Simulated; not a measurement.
# Fowler-Nordheim slope, current and apparent tunnelling mass for (001) injection into hypothetical RbTlGeF₆

An engineer who measures the current through an insulating film often plots $\ln(J/F^2)$ against $1/F$ and reads a tunnelling mass from the slope. This note asks what slope, current and mass to expect for electrons entering RbTlGeF₆ along the normal of (001) at zero parallel momentum. The compound is hypothetical: Tl replaces half of the Rb in the $P\bar{3}m1$ structure of Rb₂GeF₆. The resulting $P3m1$ crystal was relaxed but not tested for stability, so it serves as a test of the model.

## From the tilted band edge to the current

A uniform field $F$ tilts the conduction edge, so that an electron at the Fermi level of the contact meets a barrier $\Phi-eFz$, which ends at $w=\Phi/eF$. In the WKB approximation the transmission is the exponential of minus

$$2\int_0^w\kappa\,dz=\frac{2}{eF}\int_0^\Phi\kappa(\varepsilon)\,d\varepsilon ,$$

where $\varepsilon$ is the depth below the local edge and $\kappa$ the decay constant of the evanescent state. This assumes that the bulk relation $\kappa(\varepsilon)$ holds at each point of the tilted film. A parabolic band has $\kappa=\sqrt{2m_c\varepsilon}/\hbar$, and the exponent becomes $B/F$ with

$$B=\frac{4\sqrt{2m_c}\,\Phi^{3/2}}{3\hbar e}.$$

For the prefactor, let $\eta$ be the depth of an electron's normal energy below the Fermi level. To first order the exponent grows by $c\eta$, with $c=2\kappa(\Phi)/eF$. A free-electron metal at zero temperature supplies the current $(4\pi e m_0/h^3)\,\eta\,d\eta$, and $\int_0^\infty\eta e^{-c\eta}d\eta=1/c^2$. The parabolic $\kappa(\Phi)$ then gives

$$J=AF^2e^{-B/F},\qquad A=\frac{e^3}{8\pi h\,\Phi}\frac{m_0}{m_c}.$$

Here the transmission is taken to depend on the normal energy in the metal alone.

The mass comes from a propagating state slightly above the edge. Two coupled bands obey $\kappa^2=(2m_c/\hbar^2)\,\varepsilon(1-\varepsilon/E_g)$. Setting $\varepsilon=-\delta_c$ and $\kappa^2=-k_c^2$ gives

$$m_c=\frac{(\hbar^2/2m_0)\,k_c^2}{\delta_c(1+\delta_c/E_g)}$$

in units of $m_0$.

## The numbers for RbTlGeF₆

| quantity | symbol | value | unit | origin |
| --- | --- | --- | --- | --- |
| gap between the two band edges at this parallel wavevector (an edge that the k mesh doesn't hold is placed where k² of the lightest branch passes through zero) | $E_g$ | 5.890 | eV | computed [1] |
| energy above the conduction edge of a propagating state of the lightest conduction band | $\delta_c$ | 0.1033 | eV | computed [1] |
| its wavevector along the normal, counted from the extremum at the zone boundary | $k_c$ | 0.1640 | 1/Å | computed [1] |
| barrier: conduction edge above the injecting Fermi level | $\Phi$ | 1.457 | eV | chosen condition |
| field in the film | $F$ | 8.5 | MV/cm | chosen condition |
| smallest decay constant among the other parallel wavevectors computed, at (0.3333, -0.3333), 1.46 eV under this conduction edge | $\kappa_{other}$ | 0.609 | 1/Å | computed [1] |
| decay constant of the branch treated, same energy | $\kappa_{this}$ | 0.531 | 1/Å | computed [1] |

[1] Computed: unnamed code, PBE DFT, plane waves, PAW files; complex bands by layer matching along the plane's normal.

Constants: $\hbar^2/2m_0$ = 3.81 eV Å²; $e$ = 1.6022×10⁻¹⁹ C; $h$ = 6.6261×10⁻³⁴ J s.

The conduction extremum lies at the zone boundary along the normal, and $k_c$ is counted from there. The mass is

$$m_c=\frac{3.81\times0.1640^2}{0.1033\,(1+0.1033/5.890)}=0.9749\ m_0 .$$

With energies in eV and lengths in Å, the slope comes out in V/Å, and 1 V/Å is 100 MV/cm:

$$B=\frac43\sqrt{\frac{0.9749}{3.81}}\times1.457^{3/2}\times100=118.6\ \text{MV/cm}.$$

The width of the triangle is

$$w=\frac{1.457}{8.5}\times100=17.1\ \text{Å}.$$

The film must be thicker than this; otherwise the electrons tunnel directly through a trapezoid.

With $\Phi$ in volts, one factor $e$ cancels in the prefactor:

$$A=\frac{(1.6022\times10^{-19})^2}{8\pi\times6.6261\times10^{-34}\times1.457\times0.9749}=1.085\times10^{-6}\ \text{A/V}^2 .$$

The field is $8.5\times10^6$ V/cm, so that

$$J=1.085\times10^{-6}\times(8.5\times10^6)^2\times e^{-118.6/8.5}=68.3\ \text{A/cm}^2 .$$

## The slope from the computed branch

The fuller calculation keeps the WKB integral but replaces the parabola by the evanescent branch found in PBE density-functional theory.

The computed evanescent branch under the conduction edge (computed: unnamed code, PBE DFT, plane waves, PAW files; complex bands by layer matching along the plane's normal):

| depth below the edge (eV) | κ (1/Å) |
| --- | --- |
| 0.01650 | 0.06352 |
| 0.1365 | 0.1828 |
| 0.2565 | 0.2479 |
| 0.3765 | 0.2971 |
| 0.4965 | 0.3376 |
| 0.6165 | 0.3723 |
| 0.7365 | 0.4028 |
| 0.8565 | 0.4299 |
| 0.9765 | 0.4542 |
| 1.096 | 0.4763 |
| 1.216 | 0.4963 |
| 1.337 | 0.5145 |
| 1.457 | 0.5312 |

The area under this branch is summed by trapezoids between the tabulated points. The piece between the edge and the first point, where $\kappa$ rises as a square root, adds two thirds of $\kappa$ times the depth. The result is $I_{ref}=0.5421$ eV/Å, and hence

$$B_{ref}=\frac{2I_{ref}}{e}=2\times0.5421\times100=108.4\ \text{MV/cm}.$$

A parabolic fit with known $\Phi$ would turn this slope into the mass

$$m_{app}=0.9749\left(\frac{108.4}{118.6}\right)^2=0.814\ m_0 .$$

| step | symbol | value | unit |
| --- | --- | --- | --- |
| conduction mass at the edge | $m_c$ | 0.9749 | m₀ |
| slope of the Fowler-Nordheim plot, with 1 V/Å = 100 MV/cm | $B$ | 118.6 | MV/cm |
| width of the triangle | $w$ | 17.1 | Å |
| prefactor, with Φ in volts | $A$ | 1.085×10⁻⁶ | A/V² |
| current density, field in V/cm | $J$ | 68.3 | A/cm² |
| area under the computed branch | $I_{ref}$ | 0.5421 | eV/Å |
| slope from the computed branch | $B_{ref}$ | 108.4 | MV/cm |
| mass that a parabolic fit of that slope would return | $m_{app}$ | 0.814 | m₀ |

| quantity | by hand | reference | unit | hand value less reference |
| --- | --- | --- | --- | --- |
| Fowler-Nordheim slope; reference: WKB over the computed branch | 118.6 | 108.4 (a) | MV/cm | +10 (+9.4 %) |
| current density; reference: the same prefactor with the slope of the computed branch | 68.3 | 227 (a) | A/cm² | −159 (−70 %) |

(a) Full calculation, as in [1].

## Why the parabola gives too steep a slope

The main cause is the bending of the branch by the valence band. Expanding the two-band relation gives $\kappa\propto\sqrt{\varepsilon}\,(1-\varepsilon/2E_g)$, and integration lowers the slope by the fraction $3\Phi/10E_g$. With $\Phi/E_g$ near one quarter this is about 7 %, most of the difference. The computed branch bears this out: at the full depth its $\kappa^2$ lies about a quarter below the parabola, as the two-band relation predicts. Deeper in the gap that relation fails, for the full calculation shows the branch still rising at half of $E_g$, where two coupled bands would have their maximum.

The remaining one per cent or so is the size of the numerical doubts. The edge and the propagating state come from separate runs; in the full calculation $k^2$ of the branch passes through zero within about 1 meV of the edge used. Against $\delta_c$ this is about one per cent in the mass and half as much in the slope. The trapezoids also cut slightly below the curved branch, lowering the reference by a few tenths of a per cent.

The current magnifies these errors, because the exponent is about 14: one per cent in $B$ changes $J$ by about 14 %. The modest miss in slope thus becomes a factor of about three in current. The reference current keeps the parabolic prefactor. Using the bent branch in $c$ as well would raise it by roughly a third, since $\kappa^2$ at the Fermi level is about a quarter below the parabola.

## How far to trust the answer

For this model crystal the computed branch gives the better answers: a slope of 108.4 MV/cm, a current of 227 A/cm² at the chosen field, and an apparent mass of 0.814 $m_0$. That mass is an average over the barrier, not the mass at the band edge. At fixed slope it varies as $\Phi^{-3}$, so an error of 0.1 eV in the barrier shifts it by about 20 %.

The comparison tests the parabola, not PBE, which both sides share. PBE makes the gap too small. At the chosen barrier a wider gap would reduce the bending and probably raise the edge mass. If the mass rose by 10 %, the slope would rise by 5 % and the current would fall by about half. Spin-orbit coupling is left out as well; if the conduction edge has much Tl 6p character, which is a conjecture here, it could change the mass noticeably.

The absolute current is less certain than the slope. The prefactor assumes an emitter that matches the symmetry and parallel momentum of the branch, and is uncertain by a factor of a few. Image-force lowering of the barrier and the thermal tail of the Fermi function, both omitted, would raise the current. The choice of zero parallel momentum has some support at the full depth: the branch decays at 0.531 Å⁻¹, against 0.609 Å⁻¹ at the only other parallel wavevector computed.

For a real contact, $\Phi$ would have to come from the band offset. The space group also allows a polarisation along the film normal, so $F$ must be the actual field inside the film, which need not equal the applied voltage divided by the thickness.

## A neighbouring quantity

The same law gives the slope for a second contact with a lower barrier. A parabolic band would return the same mass from both contacts, whereas the bent branch returns a larger mass from the shallower injection. Measuring both slopes, with both barriers known independently, would test the bending of the evanescent branch without relying on the absolute current.

Wall times in the study that this comes from, which may hold more runs than are used here (RbTlGeF6, 9 atoms, k-mesh 6×6×6), all on 2 threads of Intel Xeon Platinum 8375C at 2.90GHz (Ice Lake), shared host:

| run | level | cutoff | wall time |
| --- | --- | --- | --- |
| cell relaxation | r2SCAN | 500 eV | 81 s |
| SCF and bands | PBE | 420 eV | 29 s |
| SCF and transmission | PBE | 420 eV | 54 s |
